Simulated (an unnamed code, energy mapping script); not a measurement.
**Spin model of TiBr2 monolayer from collinear orders (0.25 electrons a magnetic atom)**

Wanted: the magnetic order of TiBr2 monolayer, its couplings and an estimate of its ordering temperature, by PBE+U (2.55 eV).

Calculated with the unnamed code; PBE with U = 2.55 eV on Ti d, ortho-atomic projectors; plane waves, U on orthogonalised atomic orbitals unless named otherwise, collinear spin, no spin–orbit coupling.

In doubt: warnings of the run leave room for a lower electronic state (step 4), so energies may not be the lowest and differences between runs may mislead.

### 1. The structure

The cell holds 3 atoms: 1 Ti and 2 Br. Its edges and angles: a = 3.629 Å, b = 3.629 Å, c = 18.246 Å, α = 90.0°, β = 90.0°, γ = 120.0°. It derives from TiBr2. one layer cut from the bulk crystal, unrelaxed, 15 A of vacuum. Vacuum lies along c.

This cell differs from the given one by: 0.25 electrons a magnetic atom. The charge is balanced by a uniform background.

A Hubbard U penalises fractional filling of the shell. It raises the cost of virtual hops to the neighbours, so couplings that rest on such hops usually weaken.

### 2. A run to fix the orbital filling

A corrected shell can settle in several orbital fillings. One parallel run, with an occupation width a fifth wider than the orders use, therefore is to supply the occupation matrices. All orders start from them.

input.yaml

```yaml
crystal:
  lattice:
    - [3.62899989, 0.0, 0.0]
    - [-1.814499945, 3.142806095, 0.0]
    - [0.0, 0.0, 18.246]
  atoms:
    - { symbol: Ti, position: [0.0, 0.0, 0.5], spin: 1.0 }
    - { symbol: Br, position: [0.666666667, 0.333333333, 0.588951] }
    - { symbol: Br, position: [0.333333333, 0.666666667, 0.411049] }
magnetization:
  spin_polarized: true
total_charge: -0.25
kpoints:
  mp_grid: { grid: [11, 11, 1] }
hamiltonian:
  xc: pbe
  hubbard:
    sites: [{ species: Ti, l: d, u_eff: 2.55 }]
    projectors: ortho-atomic
scf:
  occupations: { method: fermi_dirac, width: 0.084 }
output:
  eigenvalues: true
```

Run with:

```sh
dft run input.yaml --threads 4 --pin off --max-ram 8192MiB --backend cpu --events-out ev --progress --plain --runs-dir out
```

Numbers of over 12 decimals in the logs are rounded to 6 here.

Output:

```text
Engine: dft, aarch64-unknown-linux-gnu
Pseudopotentials: kind: paw
Pseudopotential: Ti, paw, valence charge 12, recommended cutoff 420 eV (normal), Ti.paw
Pseudopotential: Br, paw, valence charge 7, recommended cutoff 420 eV (normal), Br.paw
Functional definition: PBE
  parameter kappa = 0.804
  parameter beta = 0.066725
  exchange = pbe_x(kappa = kappa, mu = beta*pi^2/3)
  correlation = pbe_c(beta = beta)
Crystal: 3 atoms, lattice volume = 208.100 Å³
Basis set: ecut = 420 eV, 4021 PW (Γ)
Bands: 18, of which v1, the nominal top of the filled ones, is band 13 counted from 1 (12 counted from 0)
Symmetry: 12 space group operations
Space group: P-3m1 (ITA 164), of the structure as read, at distance tolerance 5.9e-5 Å
Magnetic group: BNS 164.85 (UNI 1315), of the structure as read, at distance tolerance 5.9e-5 Å
k-points: 16 of 121
Non-local potential: Ti, projectors of the file, l = 0: 3, l = 1: 2, l = 2: 3, l = 3: 1
Non-local potential: Br, projectors of the file, l = 0: 2, l = 1: 2, l = 2: 2
PAW form: soft (Blöchl's): semilocal exchange-correlation on the pseudo side does not see the compensation charge
PAW one-centre angular grid: Ti, 590 points (default); XC on 64 Gauss nodes
PAW one-centre angular grid: Br, 110 points (default); XC on 64 Gauss nodes
Initial density: superposition of atomic densities (neutral atoms scaled as one to the charged cell's electrons: chi_scale 0, normalization atom)
Starting moments: Σ|m| = 1 μB on 1 of 3 sites
Initial wavefunctions: pseudopotential atomic-orbital guess
Functional: x = pbe(κ = 0.804, μ = 0.219515), c = pbe(β = 0.066725)
SCF iter   1: F=—  HF=-8067.171442 eV  |F-HF|=—  |Δ(HF+E_count)|=         —  Δρ=2.84e-2 (↑2.84e-2 ↓1.45e-2)  dr2=3.11e1  dr2_m=1.38e-1  M=0.954 μB ∫|m|=0.992 μB  β_m=0.30  ethr=3.10e-3  ⟨swp⟩=7.8  Hψ=7656  notcnv=0
automatic band count: the SCF goes on with 22 bands, as 18 were too few: the levels above may hold too much charge
preconditioner: auto → none  [metal: Δε(μ)=0.019 eV  Ē_g=7.185 eV  σ=0.084 eV  W_gap=0.06  n_scr=10 (ndim 8)  ℏωp=9.7 eV  f_vac=0.618  D(μ)=3.37/eV (n_scr^D=8)  sad-step TF]
SCF iter   2: F=—  HF=-8066.504034 eV  |F-HF|=—  |Δ(HF+E_count)|=   6.67e-1  Δρ=9.51e-3 (↑9.51e-3 ↓9.38e-3)  dr2=6.23e0  dr2_m=1.08e-1  M=1.537 μB ∫|m|=1.574 μB  β_m=1.00  ethr=3.10e-3  ⟨swp⟩=3.1  Hψ=1821  notcnv=0  defer=11
SCF iter   3: F=—  HF=-8066.866459 eV  |F-HF|=—  |Δ(HF+E_count)|=   3.62e-1  Δρ=1.98e-2 (↑1.98e-2 ↓4.94e-3)  dr2=1.44e0  dr2_m=2.50e-1  M=2.241 μB ∫|m|=2.285 μB  β_m=1.00  ethr=3.10e-3  ⟨swp⟩=4.7  Hψ=2025  notcnv=0  defer=9
[...]
Mixer restart at iter 34: flushing history
SCF iter  35: F=-8067.389637 eV  HF=-8067.389637 eV  |F-HF|=5.22e-8  |Δ(HF+E_count)|=   1.41e-7  Δρ=1.93e-6 (↑1.93e-6 ↓4.06e-7)  dr2=9.52e-8  dr2_m=1.44e-9  M=2.143 μB ∫|m|=2.279 μB  ethr=4.96e-12  ⟨swp⟩=2.4  Hψ=2639  notcnv=0
SCF 1 converged in 35 iterations: F = -8067.389637 eV  dr2 = 9.52e-8
[...]
Bands: 22, of which v1, the nominal top of the filled ones, is band 13 counted from 1 (12 counted from 0)
Symmetry: 4 space group operations
k-points: 36 of 121
[...]
Starting moments: Σ|m| = 1 μB on 1 of 3 sites; this step starts from the density that it was given
[...]
an SCF along what the orbitals of the run's state read of its open shells (or to have them read: on a GPU, or by another smearing), with 8 of the crystal's symmetry operations given up (36 k-points in place of 16), reached no lower state that the run goes on to. This is no proof of a minimum
SCF converged after 35 iterations
an eigenvalue changed by more than its tolerance at an iteration that met the thresholds in force, so the SCF went on 2 times, its first undamped step at iteration 34: the last check found none over its tolerance
Magnetization: 2.1425 μB (14.1963 up, 12.0537 down)
Absolute magnetization: 2.2783 μB (∫|ρ↑−ρ↓|, with the PAW one-centre terms)
Spin contamination: 0.0483 ħ² per cell (⟨S²⟩ above its minimum at these occupations)
Per-site moments (μB) at R_I (Å): [(1.668302, 1.093242), (0.00285404, 1.093242), (0.00285404, 1.093242)]
Free energy (F): -8067.389637 eV
Harris-Foulkes:  -8067.389637 eV  (|F-HF|=5.22e-8)
Internal energy: -8067.367724 eV  (E = F + TS)
E sigma→0 (E₀):  -8067.378680 eV
Entropy (-TS):   -0.021913 eV (-7.304 meV/atom)
Fermi energy:    1.941315 eV
--- Per-component energies (eV) ---
  E_band       = -405.665693
  E_kinetic    = 545.229728
  E_local      = -10719.516267  (includes V_loc(G=0)·N_el)
  E_nonlocal   = 155.280565
  E_hartree    = 5072.595134
  E_xc         = -628.875855
  E_vxc        = -332.143942  (∫ρ·V_xc dr)
  E_hubbard    = 1.120209  (on-site DFT+U / exact-exchange correction)
  E_vhub       = -1.432225  (the Hubbard potential's part of the band-sum identity)
  E_paw        = -5544.007264  (= ΣΔE_a)
  E_vpaw       = -198.232384  (= ΣTr[D̂ρ^β])
  E_aug_tail   = 0.000140  (compensation charges beyond the density's cutoff)
  E_ewald      = 3050.805886
  E_smearing   = -0.021913  (= −TS)
  E_closure    = -0.000000  (closes the sum)
  E_deformation_potential = -1.133201  (in the stress; not in F)
  Σ components = -8067.389637   (vs F -8067.389637, Δ=0.00e0)
--- Band table (eV; the first three rows and the last of 32) ---
  k-point 0 ↑: bands = [... 9 lower, -2.6992, -1.7489, -1.7489, -0.2117, -0.2117, 1.6065, 1.9599, 2.8845, ... 5 higher]
  k-point 1 ↑: bands = [... 9 lower, -2.7072, -2.2190, -1.9125, -0.1768, -0.0727, 1.6705, 2.0874, 2.9630, ... 5 higher]
  k-point 2 ↑: bands = [... 9 lower, -2.7676, -2.7390, -2.2469, -0.2264, 0.2095, 1.8418, 2.4583, 3.1178, ... 5 higher]
  k-point 15 ↓: bands = [... 9 lower, -3.7056, -3.3243, -3.2756, 3.8897, 4.5032, 4.5273, 4.7137, 4.8330, ... 5 higher]
Occupation matrices written to <dir>
```

It took 27 s on 4 threads of Arm Neoverse V1, shared host; peak memory 0.99 GiB; 1.7 min of CPU time.

Read from the output:

| Quantity | Value |
| --- | --- |
| final state | ferromagnetic |
| electrons in the corrected shells | 2.881 e |
| largest moment | 1.668 μB |

### 3. Parallel start in cell A (6 atoms)

Each cell gets its own parallel run on the same mesh, so that most of the mesh error cancels in the differences.

input.yaml

```yaml
crystal:
  lattice:
    - [3.62899989, 0.0, 0.0]
    - [-3.62899989, 6.28561219, 0.0]
    - [0.0, 0.0, 18.246]
  atoms:
    - { symbol: Ti, position: [0.0, 0.0, 0.5], spin: 1.0 }
    - { symbol: Ti, position: [0.0, 0.5, 0.5], spin: 1.0 }
    - { symbol: Br, position: [0.666666667, 0.166666666, 0.588951] }
    - { symbol: Br, position: [0.666666667, 0.666666667, 0.588951] }
    - { symbol: Br, position: [0.333333333, 0.333333334, 0.411049] }
    - { symbol: Br, position: [0.333333333, 0.833333333, 0.411049] }
magnetization:
  spin_polarized: true
total_charge: -0.5
kpoints:
  mp_grid: { grid: [12, 6, 1] }
hamiltonian:
  xc: pbe
  hubbard:
    sites:
      - { species: Ti, l: d, u_eff: 2.55 }
      - { site: 0, l: d, u_eff: 2.55, starting_ns: [{ spin: up, occupation_matrix: ti1_major }, { spin: down, occupation_matrix: ti1_minor }] }
      - { site: 1, l: d, u_eff: 2.55, starting_ns: [{ spin: up, occupation_matrix: ti1_major }, { spin: down, occupation_matrix: ti1_minor }] }
    projectors: ortho-atomic
    occupation_matrices:
      ti1_major:
        matrix:
          - [0.252, 0.0, 0.0, 0.0, 0.0]
          - [0.0, 0.477, 0.0, 0.0, 0.391]
          - [0.0, 0.0, 0.477, 0.391, 0.0]
          - [0.0, 0.0, 0.391, 0.644, 0.0]
          - [0.0, 0.391, 0.0, 0.0, 0.644]
      ti1_minor:
        matrix:
          - [0.04, 0.0, 0.0, 0.0, 0.0]
          - [0.0, 0.107, 0.0, 0.0, -0.047]
          - [0.0, 0.0, 0.107, -0.047, 0.0]
          - [0.0, 0.0, -0.047, 0.066, 0.0]
          - [0.0, -0.047, 0.0, 0.0, 0.066]
scf:
  occupations: { method: fermi_dirac, width: 0.07 }
output:
  eigenvalues: true
```

Output:

```text
[...]
Crystal: 6 atoms, lattice volume = 416.200 Å³
Basis set: ecut = 420 eV, 8077 PW (Γ)
Bands: 34, of which v1, the nominal top of the filled ones, is band 26 counted from 1 (25 counted from 0)
Symmetry: 8 space group operations
[...]
k-points: 25 of 72
[...]
Starting moments: Σ|m| = 2 μB on 2 of 6 sites
[...]
SCF iter   1: F=—  HF=-16134.257044 eV  |F-HF|=—  |Δ(HF+E_count)|=         —  Δρ=1.80e-2 (↑1.80e-2 ↓1.60e-2)  dr2=1.39e1  dr2_m=4.79e-1  M=3.558 μB ∫|m|=3.581 μB  β_m=1.00  ethr=3.10e-3  ⟨swp⟩=7.5  Hψ=8088  notcnv=0
[...]
SCF iter  25: F=-16134.772465 eV  HF=-16134.772464 eV  |F-HF|=9.82e-7  |Δ(HF+E_count)|=   1.18e-6  Δρ=7.24e-7 (↑7.24e-7 ↓4.70e-7)  dr2=2.22e-8  dr2_m=9.08e-10  M=4.270 μB ∫|m|=4.574 μB  ethr=1.47e-10  ⟨swp⟩=4.0  Hψ=5634  notcnv=0
SCF 1 converged in 25 iterations: F = -16134.772465 eV  dr2 = 2.22e-8
[...]
SCF converged after 25 iterations
Magnetization: 4.2696 μB (28.3848 up, 24.1152 down)
Absolute magnetization: 4.5730 μB (∫|ρ↑−ρ↓|, with the PAW one-centre terms)
[...]
Per-site moments (μB) at R_I (Å): [(1.668064, 1.093242), (1.668064, 1.093242), (0.00286815, 1.093242), (0.00286815, 1.093242), (0.00286815, 1.093242), (0.00286815, 1.093242)]
Free energy (F): -16134.772465 eV
[...]
Internal energy: -16134.742175 eV  (E = F + TS)
E sigma→0 (E₀):  -16134.757320 eV
Entropy (-TS):   -0.030290 eV (-5.048 meV/atom)
Fermi energy:    1.949585 eV
[...]
--- Specified on-site occupations, and those of the state reported ---
  electrons in the specified blocks: 5.7600 specified, 5.7611 found
  site 1 (l=d) ↓: largest change of an orbital's occupation 0.0003; electrons 0.3860 specified, 0.3858 found; spectral distance 0.0002
[...]
site 0 (l=d) ↑: largest change of an orbital's occupation 0.0003; electrons 2.4940 specified, 2.4948 found; spectral distance 0.0005
[...]
--- Band table (eV; the first three rows and the last of 50) ---
  k-point 0 ↑: bands = [... 22 lower, -1.7449, -1.7449, -0.5590, -0.2082, -0.2082, 0.8898, 1.6095, 1.9914, ... 4 higher]
  k-point 1 ↑: bands = [... 22 lower, -2.1489, -1.8849, -0.5329, -0.1752, -0.0891, 0.8289, 1.6634, 2.0996, ... 4 higher]
  k-point 2 ↑: bands = [... 22 lower, -2.6486, -2.1851, -0.4513, -0.2059, 0.1635, 0.6635, 1.8097, 2.2653, ... 4 higher]
  k-point 24 ↓: bands = [... 22 lower, -3.1178, -3.1178, 3.7516, 3.7516, 3.9750, 3.9750, 4.2669, 4.2669, ... 4 higher]
Occupation matrices written to <dir>
```

The job ended after 37 s (4 threads; peak memory 1.2 GiB; 2.3 min of CPU time).

Spin moment in the sphere by atom:

```csv
atom,spin moment in the sphere (μB)
Ti1,1.67
Ti2,1.67
Br3,0.00
Br4,0.00
Br5,0.00
Br6,0.00
```

The run ends ferromagnetic.

### 4. Compensated +− start in cell A (6 atoms)

This order reverses 4 of the 6 neighbours at 3.63 Å and 4 of the 6 neighbours at 6.29 Å, counted for an average magnetic atom.

Edit input.yaml of step 3 so:

```diff
@@ -7,3 +7,3 @@
     - { symbol: Ti, position: [0.0, 0.0, 0.5], spin: 1.0 }
-    - { symbol: Ti, position: [0.0, 0.5, 0.5], spin: 1.0 }
+    - { symbol: Ti, position: [0.0, 0.5, 0.5], spin: -1.0 }
     - { symbol: Br, position: [0.666666667, 0.166666666, 0.588951] }
@@ -23,3 +23,3 @@
       - { site: 0, l: d, u_eff: 2.55, starting_ns: [{ spin: up, occupation_matrix: ti1_major }, { spin: down, occupation_matrix: ti1_minor }] }
-      - { site: 1, l: d, u_eff: 2.55, starting_ns: [{ spin: up, occupation_matrix: ti1_major }, { spin: down, occupation_matrix: ti1_minor }] }
+      - { site: 1, l: d, u_eff: 2.55, starting_ns: [{ spin: up, occupation_matrix: ti1_minor }, { spin: down, occupation_matrix: ti1_major }] }
     projectors: ortho-atomic
```

Output:

```text
[...]
Crystal: 6 atoms, lattice volume = 416.200 Å³
Basis set: ecut = 420 eV, 8077 PW (Γ)
Bands: 34, of which v1, the nominal top of the filled ones, is band 26 counted from 1 (25 counted from 0)
Symmetry: 4 space group operations
[...]
k-points: 25 of 72
[...]
Starting moments: Σ|m| = 2 μB on 2 of 6 sites
Starting magnetic order: antiferromagnet; a translation exchanges its spin sublattices: spin-degenerate at every k-point
[...]
SCF iter   1: F=—  HF=-16134.367399 eV  |F-HF|=—  |Δ(HF+E_count)|=         —  Δρ=1.71e-2 (↑1.71e-2 ↓1.71e-2)  dr2=7.50e0  dr2_m=5.43e-1  M=0.000 μB ∫|m|=3.381 μB  β_m=1.00  ethr=3.10e-3  ⟨swp⟩=6.9  Hψ=8232  notcnv=0
[...]
SCF iter   2: F=—  HF=-16135.049579 eV  |F-HF|=—  |Δ(HF+E_count)|=   6.82e-1  Δρ=9.01e-3 (↑9.01e-3 ↓9.01e-3)  dr2=3.87e0  dr2_m=6.31e-2  M=0.000 μB ∫|m|=3.822 μB  β_m=1.00  ethr=3.10e-3  ⟨swp⟩=3.1  Hψ=3877  notcnv=0  defer=32
[...]
spin=Collinear: Resta preconditioning applied to the charge; magnetization (m = ρ↑ − ρ↓) channel mixes plain (no charge-response kernel on spin).
SCF iter   3: F=—  HF=-16134.681813 eV  |F-HF|=—  |Δ(HF+E_count)|=   3.68e-1  Δρ=4.34e-3 (↑4.34e-3 ↓4.34e-3)  dr2=5.08e-1  dr2_m=2.20e-2  M=-0.000 μB ∫|m|=4.062 μB  β_m=1.00  ethr=3.10e-3  ⟨swp⟩=3.0  Hψ=2542  notcnv=0  defer=50
[...]
SCF iter  74: F=-16134.956370 eV  HF=-16134.956370 eV  |F-HF|=9.15e-8  |Δ(HF+E_count)|=   2.68e-7  Δρ=1.33e-6 (↑1.33e-6 ↓9.59e-7)  dr2=6.23e-8  dr2_m=3.54e-9  M=0.083 μB ∫|m|=4.375 μB  ethr=1.64e-10  ⟨swp⟩=6.0  Hψ=6807  notcnv=0
SCF 1 converged in 74 iterations: F = -16134.956370 eV  dr2 = 6.23e-8
[...]
Following the negative reading down, search 1: the free energy F (with its fill's electron-count term) along its direction. At the converged state itself: F - F(close) = -8.731e-11 eV
  point 1 (+, 4.0e-4 eV away): F - F(close) = -1.636e-5 eV
  point 2 (+, 1.6e-3 eV away): F - F(close) = -4.876e-5 eV
  point 3 (+, 6.4e-3 eV away): F - F(close) = -6.485e-5 eV
  point 4 (+, 2.6e-2 eV away): F - F(close) = -2.120e-4 eV
  point 5 (+, 1.0e-1 eV away): F - F(close) = +2.064e-2 eV
  point 6 (-, 1.6e-3 eV away): F - F(close) = -6.053e-5 eV
  point 7 (-, 6.4e-3 eV away): F - F(close) = -2.430e-4 eV
  point 8 (-, 2.6e-2 eV away): F - F(close) = -6.673e-4 eV
  point 9 (-, 1.0e-1 eV away): F - F(close) = +5.773e-3 eV
[...]
SCF 2 converged in 8 iterations: F = -16134.995514 eV  dr2 = 6.30e-9
[...]
WARN: hamiltonian.hubbard: on 1 of 4 specified blocks the occupation matrix of this SCF's result fails the test of the specified filling. At site 1 ↓ (sites count from 0 in the list of atoms of the cell that this SCF solves) the least filled combination of the orbitals specified full has occupation 0.580, and the fullest combination of the orbitals specified empty has occupation 0.168; the filling counts as kept wher [...]
The result is that of the SCF that stage 1 started: 0.039 eV lower in free energy than the state whose close was followed first; 89 iterations were spent on what was left
SCF converged after 8 iterations
Stability not told: the lowest value that the SCF's own minimisation read on its close, 1.1e-1 (residual 5.0e-3), is positive but too near zero to vouch for directions that it does not look along: no lower mode is shown, and none is ruled out
Magnetization: -0.2891 μB (26.1054 up, 26.3946 down)
Absolute magnetization: 4.3474 μB (∫|ρ↑−ρ↓|, with the PAW one-centre terms)
[...]
Per-site moments (μB) at R_I (Å): [(1.517774, 1.093242), (-1.710673, 1.093242), (-0.00691753, 1.093242), (0.00357664, 1.093242), (0.00357664, 1.093242), (-0.00691753, 1.093242)]
Free energy (F): -16134.995514 eV
[...]
Internal energy: -16134.978442 eV  (E = F + TS)
E sigma→0 (E₀):  -16134.986978 eV
Entropy (-TS):   -0.017072 eV (-2.845 meV/atom)
Fermi energy:    1.820877 eV
[...]
--- Specified on-site occupations, and those of the state reported ---
  electrons in the specified blocks: 5.7600 specified, 5.7942 found
[...]
--- Band table (eV; the first three rows and the last of 50) ---
  k-point 0 ↑: bands = [... 22 lower, -1.5548, -1.5307, -0.3147, 0.1627, 1.5998, 2.2034, 2.8161, 3.1753, ... 4 higher]
  k-point 1 ↑: bands = [... 22 lower, -1.8994, -1.6618, -0.2809, 0.2087, 1.7054, 2.2453, 2.9065, 3.2688, ... 4 higher]
  k-point 2 ↑: bands = [... 22 lower, -2.3940, -1.9054, -0.2487, 0.2883, 2.0193, 2.3313, 3.1416, 3.2886, ... 4 higher]
  k-point 24 ↓: bands = [... 22 lower, -3.0114, -2.9948, 0.5580, 0.6444, 2.9088, 3.4497, 3.8035, 4.1277, ... 4 higher]
Occupation matrices written to <dir>
```

The job ended after 4.7 min (4 threads; peak memory 2 GiB; 18 min of CPU time).

Spin moment in the sphere by atom:

```csv
atom,spin moment in the sphere (μB)
Ti1,1.52
Ti2,-1.71
Br3,-0.01
Br4,0.00
Br5,0.00
Br6,-0.01
```

The run ends ferrimagnetic, 114.83 meV a magnetic atom below the parallel order of its cell, a difference that unlike orbital or electronic states can set, not exchange alone (energies taken at zero occupation width, not the printed F).

(Continued in part 2 of 2.)

[Logs and program files are shortened in this print: banners, set-up blocks, solver, clock and traceback lines can be left out without a mark of their own.]

[Logs are printed without paths, hosts, clocks, repeated set-up lines and the standing remarks that a program may print on its own settings, such as how far it seeks lower states.]

[Hosts, paths, dates, database ids (printed as entryN), source tags and the programs' standing remarks are cut or masked in the printed files.]

[Where a cell is said to come from a database of computed structures, the database is the Materials Project.]
